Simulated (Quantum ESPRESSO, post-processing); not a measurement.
# 1T-ZnCl2, 1 layer: a series in the share of short-range exact exchange, part 3 of 3

Wanted: a table for 1T-ZnCl2, 1 layer against the share of short-range exact exchange, and what can be fitted to it.

Quantum ESPRESSO 7.5; plane-wave DFT, PBE, SG15 norm-conserving pseudopotentials.

So far. Step 2 (Variable-cell relaxation of the reference):  The last row is no step: it is a fresh SCF in the final cell with a new plane-wave basis, -23 meV from the row before.

## 7. Self-consistent run, 0.4

Level of this step: plane-wave DFT, screened hybrid with 0.4 exact exchange, SG15 norm-conserving pseudopotentials (Quantum ESPRESSO 7.5). input_dft overrides the functional of the files.

m6.scf.in reads:

```
&control
  prefix = 'm6.scf'
  outdir = './out'
  pseudo_dir = './pseudo'
  calculation = 'scf'
  tprnfor = .true.
/
&system
  ibrav = 0
  nat = 3
  ntyp = 2
  ecutwfc = 60
  ecutrho = 240
  occupations = 'fixed'
  nbnd = 20
  input_dft = 'hse'
  exx_fraction = 0.4
  nqx1 = 3
  nqx2 = 3
  nqx3 = 1
  ecutfock = 60
/
&electrons
  conv_thr = 1e-08
  mixing_beta = 0.6
  electron_maxstep = 120
/
ATOMIC_SPECIES
  Cl  35.4500  Cl_ONCV_PBE-1.2.upf
  Zn  65.3800  Zn_ONCV_PBE-1.2.upf
CELL_PARAMETERS angstrom
  3.58956081900000 0.00000000000000 0.00000000000000
  -1.79478040900000 3.10865085800000 0.00000000000000
  0.00000000000000 0.00000000000000 17.61184287800000
ATOMIC_POSITIONS crystal
  Cl  0.666666666700 0.333333333300 0.421953954900
  Zn  0.000000000000 0.000000000000 0.500000000000
  Cl  0.333333333300 0.666666666700 0.578046045100
K_POINTS automatic
  9 9 1 0 0 0
```

Launch:

```
> OMP_NUM_THREADS=1 mpirun -n 4 pw.x -nk 4 -in m6.scf.in > m6.scf.out
```

The program printed:

```text
[banner, memory and clock lines left out]
Program PWSCF v.7.5 starts
[...]
Message from routine setup:
[...]
number of electrons       =        34.00
     number of Kohn-Sham states=           20
     kinetic-energy cutoff     =      60.0000  Ry
     charge density cutoff     =     240.0000  Ry
[...]
number of k points=    12
[...]
Dense  grid:    83277 G-vectors     FFT dimensions: (  36,  36, 180)
[...]
negative rho (up, down):  2.031E-04 0.000E+00
     Starting wfcs are random
[...]
negative rho (up, down):  3.949E-05 0.000E+00
[...]
estimated scf accuracy    <       0.14015815 Ry
[...]
negative rho (up, down):  2.081E-05 0.000E+00
[...]
estimated scf accuracy    <       0.05987790 Ry
[...]
negative rho (up, down):  3.664E-06 0.000E+00
[...]
estimated scf accuracy    <       0.00139422 Ry
[...]
negative rho (up, down):  4.942E-07 0.000E+00
[...]
estimated scf accuracy    <       0.00020303 Ry
[...]
estimated scf accuracy    <       0.00001669 Ry
[...]
estimated scf accuracy    <       0.00000137 Ry
[...]
estimated scf accuracy    <       0.00000006 Ry
[...]
highest occupied, lowest unoccupied level (ev):    -4.0162    0.4833
!    total energy              =    -460.94641955 Ry
     estimated scf accuracy    <          7.5E-09 Ry
     convergence has been achieved in   8 iterations
[...]
estimated scf accuracy    <       0.00227195 Ry
[...]
estimated scf accuracy    <       0.00018600 Ry
[...]
estimated scf accuracy    <       0.00002665 Ry
[...]
estimated scf accuracy    <       0.00000129 Ry
[...]
estimated scf accuracy    <       0.00000002 Ry
[...]
highest occupied, lowest unoccupied level (ev):    -5.5216    1.1311
!    total energy              =    -461.02844721 Ry
     estimated scf accuracy    <          2.6E-09 Ry
     convergence has been achieved in   6 iterations
[...]
estimated scf accuracy    <       0.00011248 Ry
[...]
estimated scf accuracy    <       0.00000574 Ry
[...]
estimated scf accuracy    <       0.00000079 Ry
[...]
estimated scf accuracy    <       0.00000007 Ry
[...]
highest occupied, lowest unoccupied level (ev):    -5.5510    1.2101
!    total energy              =    -461.03064544 Ry
     estimated scf accuracy    <          1.1E-09 Ry
     convergence has been achieved in   5 iterations
[...]
estimated scf accuracy    <       0.00000526 Ry
[...]
estimated scf accuracy    <       0.00000023 Ry
[...]
estimated scf accuracy    <       0.00000003 Ry
[...]
highest occupied, lowest unoccupied level (ev):    -5.5564    1.2233
!    total energy              =    -461.03072168 Ry
     estimated scf accuracy    <          3.0E-09 Ry
     convergence has been achieved in   4 iterations
[...]
estimated scf accuracy    <       0.00000025 Ry
[...]
estimated scf accuracy    <       0.00000001 Ry
[...]
highest occupied, lowest unoccupied level (ev):    -5.5574    1.2260
!    total energy              =    -461.03072467 Ry
     estimated scf accuracy    <          1.9E-09 Ry
     convergence has been achieved in   3 iterations
[...]
estimated scf accuracy    <       0.00000001 Ry
[...]
highest occupied, lowest unoccupied level (ev):    -5.5577    1.2264
!    total energy              =    -461.03072480 Ry
     estimated scf accuracy    <          3.2E-10 Ry
     convergence has been achieved in   2 iterations
[...]
!!   total energy              =    -461.03072480 Ry
[...]
Total force =     0.014741     Total SCF correction =     0.000018
[...]
```

Wall time 95 s (4 MPI ranks of Arm Neoverse V1, shared host); peak memory 3.6 GiB.

Read from the output:

| Property | Result |
| --- | --- |
| free energy | -6272.6426 eV |
| valence top, on the run's zero | -5.558 eV |
| conduction bottom, on the run's zero | 1.226 eV |
| gap by band count | 6.784 eV |

## 8. The series side by side

The series in one table:

```
the share of short-range exact exchange (0.25 is HSE06, 0 is PBE)  gap on the mesh (eV)  vacuum level over the valence top (eV)
                                                                0                   4.5                                   7.888
                                                              0.1                 5.056                                    8.27
                                                             0.15                 5.338                                   8.462
                                                              0.2                 5.623                                   8.655
                                                             0.25                  5.91                                   8.848
                                                              0.3                   6.2                                   9.042
                                                              0.4                 6.784                                   9.433
```

## 9. By hand

A line through all members has gap = 4.488 + 5.712 α eV and misses single members by up to 0.012 eV; a gap of 5.00 eV, 0.5 above the first member's, would need α = (5.00 − 4.488)/5.712 = 0.09.

## 10. What came out

| Property | Result |
| --- | --- |
| gap at a share of 0.25 (HSE06) | 5.91 eV |
| gap on the mesh, at 0 and at 0.4 | 4.50, 6.78 eV |
| vacuum level over the valence top, at 0 and at 0.4 | 7.89, 9.43 eV |

In words: The series holds 7 members; gap at a share of 0.25 (HSE06): 5.91 eV. From 0 to 0.4 the gap on the mesh rises from 4.50 to 6.78 eV. From 0 to 0.4 the vacuum level over the valence top rises from 7.89 to 9.43 eV. The valence top sinks by 3.86 eV and the gap opens by 5.71 eV per unit share, so the valence top carries 68 % of the opening. Gaps are those of the mesh; no spin-orbit coupling; the q mesh was not tested; the geometry stays that of PBE.

[Logs are printed without paths, hosts, clocks, repeated set-up lines and the standing remarks that a program may print on its own settings, such as how far it seeks lower states.]

[Hosts, paths, dates, database ids (printed as entryN), source tags and the programs' standing remarks are cut or masked in the printed files.]

[Maps of the electrostatic potential energy from the unnamed code leave out the sawtooth potential of an applied field or a dipole correction, so their vacuum need not be flat; planar profiles and work functions include it.]
